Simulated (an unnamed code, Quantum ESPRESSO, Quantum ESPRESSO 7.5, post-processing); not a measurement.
**5 layers of CaO(001) between Mo(100) leads: ballistic transmission**

How well does the junction conduct in the ballistic limit? It is: 5 layers of CaO(001) between Mo(100) leads.

Program: Quantum ESPRESSO 7.5. Level of theory: plane-wave DFT, PBE, GBRV ultrasoft pseudopotentials (cross-check by the unnamed code with PAW datasets). Results are calculated unless marked as measured.

This is a report of a sequence of runs, with most program output left out.

**1. The starting structure**

The cell holds 31 atoms: 21 Mo, 5 O and 5 Ca. Its edges and angles: a = 3.160 Å, b = 3.160 Å, c = 46.200 Å, α = 90.0°, β = 90.0°, γ = 90.0°. It derives from CaO. Regions: left lead, 10 atoms (10 Mo); channel, 11 atoms (5 O, 5 Ca and 1 Mo); right lead, 10 atoms (10 Mo). The structure is stacked along c, and the current runs across the ab planes.

This run has no spin polarisation, although Mo can carry a moment. A spin-polarised state was not tried and may lie lower.

**2. Self-consistent run**

One periodic cell holds a stretch of lead, the junction and more lead; the atoms stay as built.

Input file scf.in:

```
&control
  prefix = 'scf'
  outdir = './out'
  pseudo_dir = './pseudo'
  calculation = 'scf'
  tprnfor = .true.
/
&system
  ibrav = 0
  nat = 31
  ntyp = 3
  ecutwfc = 40
  ecutrho = 200
  occupations = 'smearing'
  smearing = 'mv'
  degauss = 0.01
/
&electrons
  conv_thr = 1e-07
  mixing_beta = 0.25
  electron_maxstep = 120
  mixing_mode = 'local-TF'
/
ATOMIC_SPECIES
  Mo  95.9500  mo_pbe_v1.uspp.F.UPF
  O   15.9990  o_pbe_v1.2.uspp.F.UPF
  Ca  40.0780  ca_pbe_v1.uspp.F.UPF
CELL_PARAMETERS angstrom
  3.16000000000000 0.00000000000000 0.00000000000000
  0.00000000000000 3.16000000000000 0.00000000000000
  0.00000000000000 0.00000000000000 46.20000000000000
ATOMIC_POSITIONS crystal
  Mo  0.000000000000 0.000000000000 0.000000000000
  Mo  0.500000000000 0.500000000000 0.034199134199
  Mo  0.000000000000 0.000000000000 0.068398268398
  Mo  0.500000000000 0.500000000000 0.102597402597
  Mo  0.000000000000 0.000000000000 0.136796536797
  Mo  0.500000000000 0.500000000000 0.170995670996
  Mo  0.000000000000 0.000000000000 0.205194805195
  Mo  0.500000000000 0.500000000000 0.239393939394
[... 19 atom lines left out ...]
  Mo  0.000000000000 0.000000000000 0.863203463203
  Mo  0.500000000000 0.500000000000 0.897402597403
  Mo  0.000000000000 0.000000000000 0.931601731602
  Mo  0.500000000000 0.500000000000 0.965800865801
K_POINTS automatic
  8 8 1 0 0 0
```

On the command line:

```console
OMP_NUM_THREADS=1 mpirun -n 4 pw.x -nk 4 -in scf.in > scf.out
```

Read from the output:

* free energy: -47121.4388 eV
* Fermi energy: 18.32 eV

The run needed 26 iterations to bring the estimated error under 1e-07 Ry; the largest force on any atom, held or free, is 1.18 eV/Å.

**3. Transmission with pwcond.x**

prefixt takes both regions from one run: the lead from 0 to bdl, the scattering region from bdl to bds (units of alat). ikind = 1 puts the same lead on both sides. The program's T_tot counts both spins in a run without spin; the tables below give T per spin.

Input file cond.in:

```
&inputcond
  outdir = './out'
  prefixt = 'scf'
  tran_file = 'cond.dat'
  bdl = 2.0000000000
  bds = 14.6202531646
  ikind = 1
  ewind = 4.0
  epsproj = 1e-05
  nz1 = 7
  energy0 = 0.4
  denergy = -0.4
/
21
  0.00000000 0.00000000 0.01000000
  0.00000000 0.10000000 0.04000000
  0.00000000 0.20000000 0.04000000
  0.00000000 0.30000000 0.04000000
  0.00000000 0.40000000 0.04000000
  0.00000000 0.50000000 0.02000000
  0.10000000 0.10000000 0.04000000
  0.10000000 0.20000000 0.08000000
  0.10000000 0.30000000 0.08000000
  0.10000000 0.40000000 0.08000000
  0.10000000 0.50000000 0.04000000
  0.20000000 0.20000000 0.04000000
  0.20000000 0.30000000 0.08000000
  0.20000000 0.40000000 0.08000000
  0.20000000 0.50000000 0.04000000
  0.30000000 0.30000000 0.04000000
  0.30000000 0.40000000 0.08000000
  0.30000000 0.50000000 0.04000000
  0.40000000 0.40000000 0.04000000
  0.40000000 0.50000000 0.04000000
  0.50000000 0.50000000 0.01000000
3
```

On the command line:

```console
OMP_NUM_THREADS=1 mpirun -n 4 pwcond.x -in cond.in > cond.out
```

Numbers from this step:

- lead channels at the Fermi level, one spin: 1.62
- transmission at the Fermi level, one spin: 1.33e-4
- conductance: 1.33e-4 G₀

Per spin; mean over the k mesh across the current. The open channels, zone mean by energy, zero at the Fermi level:

| energy (eV) | open channels, zone mean |
| --- | --- |
| -0.400 | 1.38 |
| 0.000 | 1.62 |
| 0.400 | 2.02 |

Per spin; mean over the k mesh across the current. Transmission, zone mean against energy, zero at the Fermi level:

| energy (eV) | transmission, zone mean |
| --- | --- |
| -0.400 | 4.8e-5 |
| 0.000 | 1.3e-4 |
| 0.400 | 4.3e-4 |

At 0.000 eV; k in fractions of b1, b2. Transmission by k point:

| k1 | k2 | weight | t | channels |
| --- | --- | --- | --- | --- |
| 0 | 0 | 0.01 | 4.50e-7 | 4 |
| 0 | 0.1 | 0.04 | 4.28e-5 | 4 |
| 0 | 0.2 | 0.04 | 0 | 2 |
| 0 | 0.3 | 0.04 | 5.00e-8 | 3 |
| 0 | 0.4 | 0.04 | 1.60e-5 | 4 |
| 0 | 0.5 | 0.02 | 4.90e-6 | 4 |
| 0.1 | 0.1 | 0.04 | 1.58e-5 | 4 |
| 0.1 | 0.2 | 0.08 | 6.20e-6 | 2 |
| 0.1 | 0.3 | 0.08 | 1.00e-7 | 1 |
| 0.1 | 0.4 | 0.08 | 1.83e-5 | 3 |
| 0.1 | 0.5 | 0.04 | 3.55e-6 | 4 |
| 0.2 | 0.2 | 0.04 | 3.05e-6 | 1 |
| 0.2 | 0.3 | 0.08 | 0 | 0 |
| 0.2 | 0.4 | 0.08 | 0 | 0 |
| 0.2 | 0.5 | 0.04 | 0 | 0 |
| 0.3 | 0.3 | 0.04 | 0 | 0 |
| 0.3 | 0.4 | 0.08 | 0 | 0 |
| 0.3 | 0.5 | 0.04 | 0 | 0 |
| 0.4 | 0.4 | 0.04 | 9.46e-5 | 1 |
| 0.4 | 0.5 | 0.04 | 0.001617 | 2 |
| 0.5 | 0.5 | 0.01 | 0.005916 | 2 |

The run is unpolarised; a magnetic state was not tried, may lie lower and would change T.

At no point does T exceed the number of channels.

**4. The open system, with ewind = 6.0 and epsproj = 1e-07**

How much does a setting matter? One run is repeated with a change.

cond.w.in, as its differences from the input of step 3:

```diff
@@ -3,3 +3,3 @@
   prefixt = 'scf'
-  tran_file = 'cond.dat'
+  tran_file = 'cond.w.dat'
   bdl = 2.0000000000
@@ -7,4 +7,4 @@
   ikind = 1
-  ewind = 4.0
-  epsproj = 1e-05
+  ewind = 6.0
+  epsproj = 1e-07
   nz1 = 7
```

On the command line:

```console
OMP_NUM_THREADS=1 mpirun -n 4 pwcond.x -in cond.w.in > cond.w.out
```

Beside the run it was changed from:

| quantity | this run | unchanged run | difference |
| --- | --- | --- | --- |
| transmission at the Fermi level, one spin | 1.33e-4 | 1.33e-4 | -2.0e-7 |
| lead channels at the Fermi level, one spin | 1.62 | 1.62 | 0 |

Over all energies T moves by up to 2.3e-6, at 0.4 eV.

The physical values in this table move by up to 0.15 %.

**5. The open system, with ikind = 2**

Another try, with an input changed as a hurried user might.

cond.bad.in, as its differences from the input of step 3:

```diff
@@ -3,6 +3,6 @@
   prefixt = 'scf'
-  tran_file = 'cond.dat'
+  tran_file = 'cond.bad.dat'
   bdl = 2.0000000000
   bds = 14.6202531646
-  ikind = 1
+  ikind = 2
   ewind = 4.0
```

On the command line:

```console
OMP_NUM_THREADS=1 mpirun -n 4 pwcond.x -in cond.bad.in > cond.bad.out
```

The input was rejected at the start.

The program's message: “Error in routine init_orbitals (1): Too big atomic spheres”

The change that led to it: inputcond.ikind = 2.

The message: “init_orbitals (1): Too big atomic spheres”. ikind = 2 asks for a second, right-hand lead, for which no boundary (bdr) or run was given; ikind = 1 fits one lead on both sides.

**6. The same in the unnamed code**

A second code with its own PAW datasets, on the same atoms.

Level of this step: plane-wave DFT, PBE, unnamed-code PAW (unnamed code).

Input file input.yaml:

```yaml
crystal:
  lattice:
    - [3.16, 0.0, 0.0]
    - [0.0, 3.16, 0.0]
    - [0.0, 0.0, 46.2]
  atoms:
    - { symbol: Mo, position: [0.0, 0.0, 0.0] }
    - { symbol: Mo, position: [0.5, 0.5, 0.0341991342] }
    - { symbol: Mo, position: [0.0, 0.0, 0.0683982684] }
    - { symbol: Mo, position: [0.5, 0.5, 0.1025974026] }
    - { symbol: Mo, position: [0.0, 0.0, 0.1367965368] }
    - { symbol: Mo, position: [0.5, 0.5, 0.170995671] }
    - { symbol: Mo, position: [0.0, 0.0, 0.2051948052] }
    - { symbol: Mo, position: [0.5, 0.5, 0.2393939394] }
[... 19 atom lines left out ...]
    - { symbol: Mo, position: [0.0, 0.0, 0.8632034632] }
    - { symbol: Mo, position: [0.5, 0.5, 0.8974025974] }
    - { symbol: Mo, position: [0.0, 0.0, 0.9316017316] }
    - { symbol: Mo, position: [0.5, 0.5, 0.9658008658] }
kpoints:
  mp_grid: { grid: [8, 8, 1] }
hamiltonian:
  xc: pbe
scf:
  occupations: { method: fermi_dirac, width: 0.1 }
  convergence: { dr2_threshold: 1.0e-08 }
output:
  transmission: { leads: [[0, 2]], e_range: [-0.4, 0.4], de: 0.4, kmesh: [10, 10] }
  write_potential: true
  write_density: true
  volumetric_format: npy
  elf: true
```

On the command line:

```console
dft run input.yaml --threads 4 --pin off --max-ram 8192MiB --backend cpu --events-out ev --progress --plain --runs-dir out
```

Run time: 70 s. Hardware: 4 threads; peak memory 2.7 GiB; 4.4 min of CPU time.

Read from the output:

```
free energy                                  : -116010.9730 eV
energy at zero smearing                      : -116010.6863 eV
smearing term TS                             : 0.5734 eV
Fermi energy                                 : 18.09 eV
symmetry operations                          : 16
transmission at the Fermi level, one spin    : 1.21e-4
step of the lead's Hamiltonian over a period : 3.4 meV
```

Per spin; mean over the k mesh across the current. Transmission, zone mean against energy, zero at the Fermi level:

| energy (eV) | transmission, zone mean |
| --- | --- |
| -0.400 | 4.4e-5 |
| 0.000 | 1.2e-4 |
| 0.400 | 3.9e-4 |

Per spin; mean over the k mesh across the current. Table of open channels, zone mean by energy, zero at the Fermi level:

| energy (eV) | open channels, zone mean |
| --- | --- |
| -0.400 | 1.46 |
| 0.000 | 1.62 |
| 0.400 | 2.02 |

Electrostatic potential energy in the ca plane at fractional y = 0.500, with atoms of Mo and O and Ca within 0.2 Å of it. With pseudopotentials it is smooth inside the atoms' cores, unlike the true potential.

Ten even steps from '0' (-58 eV) to '9' (19 eV), each cell a mean:
```
99999999999999999999999999999999999999999999
87679999986789999976789999999998788999999999
52137999741158999631269986699985346899756999
20015999610027998400038953369973015899524799
30026999620037999510048964479974125899535899
74468999864469999854579998899987568999988999
98899999998899999998899999999999899999999999
99999999999999999999999999999999999999999999
```
Columns run along c (16.0 Å, from fractional 0.16 to 0.51 of the cell; values clipped at the 3rd and 97th percentile), rows up along a (3.2 Å). Atoms in or near the plane, at fractional coordinates: Mo at (0.17, 0.50), Mo at (0.24, 0.50), Mo at (0.31, 0.50), O at (0.36, 0.50), Ca at (0.41, 0.50), O at (0.47, 0.50).

Valence density in the ca plane at fractional y = 0.500, with atoms of Mo and O and Ca within 0.2 Å of it. It is the smooth field of the valence electrons, not physical close to the nuclei.

Ten even steps from '0' (0.0 e/Å³) to '9' (7.0 e/Å³), each cell a mean:
```
00000000000000000000000000000000000000000000
00000011100000011000000000000000000000000000
20000146520000256410024200013531001342000145
51000279830000489720159610027962002795100389
40000268730000378610147510015751001574000267
10000023210000133200011100001210000111000022
00000000000000000000000000000000000000000000
00000000000000000000000000000000000000000000
```
Columns run along c (16.0 Å, from fractional 0.18 to 0.53 of the cell), rows up along a (3.2 Å). Atoms in or near the plane, at fractional coordinates: Mo at (0.24, 0.50), Mo at (0.31, 0.50), O at (0.36, 0.50), Ca at (0.41, 0.50), O at (0.47, 0.50), Ca at (0.52, 0.50).

The unnamed code finds T = 1.2e-4 against pwcond's 1.3e-4.

**7. All levels side by side**

All levels:

| step | T at the Fermi level (per spin) | conductance (G0) | r.m.s. T(E) from the first | CPU time of the step (s) | peak memory (GiB) |
| --- | --- | --- | --- | --- | --- |
| unnamed code | 1.21e-4 | - | 0 | 261.3 | 2.698 |
| pwcond | 1.33e-4 | 1.33e-4 | 2.54e-5 | - | - |
| pwcond, changed setting | 1.33e-4 | 1.33e-4 | 2.42e-5 | - | - |

Per spin; mean over the k mesh across the current. Transmission, zone mean against energy, zero at the Fermi level:

| energy (eV) | unnamed code | pwcond | pwcond, changed setting |
| --- | --- | --- | --- |
| -0.400 | 4.4e-5 | 4.8e-5 | 4.9e-5 |
| 0.000 | 1.2e-4 | 1.3e-4 | 1.3e-4 |
| 0.400 | 3.9e-4 | 4.3e-4 | 4.3e-4 |

**8. A check by hand**

The Landauer sum over the mesh, Σ w T = 0.0400 × 0.00162 + 0.0100 × 0.00592 + 0.0400 × 9.46e-05 + … = 1.33e-4.

G = 0.000133 × 77.48 µS = 0.0103 µS a cell. Times the area of 9.986 Å², the resistance-area product is A/G = 9693 fΩ m², the leads' contact resistance included.

**9. What came out**

| Quantity | Value |
| --- | --- |
| conductance from T at the Fermi level, a cell (G₀ = 2e²/h) | 1.3e-4 G₀ |
| conductance per area | 0.103 S/μm² |
| lead channels per spin | 1.62 |
| the same conductance by the unnamed code | 1.2e-4 G₀ |

The junction conducts 1.3e-4 G₀ a cell at the Fermi level (PBE, GBRV ultrasoft). At the Fermi level the junction passes 0.0082 % of what the leads offer, the tunnelling regime. At the Fermi level pwcond and the unnamed code differ by 9.7 %. Points with over 2.5 times the mean carry 93 % of T, so the mean leans on few points, and the mesh was not tested. Over -0.4 to 0.4 eV, T lies between 4.8e-5 and 4.3e-4 per spin. The geometry is as built, not relaxed, and the leads are short. A semilocal barrier gap is too small, so real barriers mostly pass less. The runs have no spin polarisation, although Mo can carry a moment.

[Logs are printed without paths, hosts, clocks, repeated set-up lines and the standing remarks that a program may print on its own settings, such as how far it seeks lower states.]

[Hosts, paths, dates, database ids (printed as entryN), source tags and the programs' standing remarks are cut or masked in the printed files.]

[Maps of the electrostatic potential energy from the unnamed code leave out the sawtooth potential of an applied field or a dipole correction, so their vacuum need not be flat; planar profiles and work functions include it.]
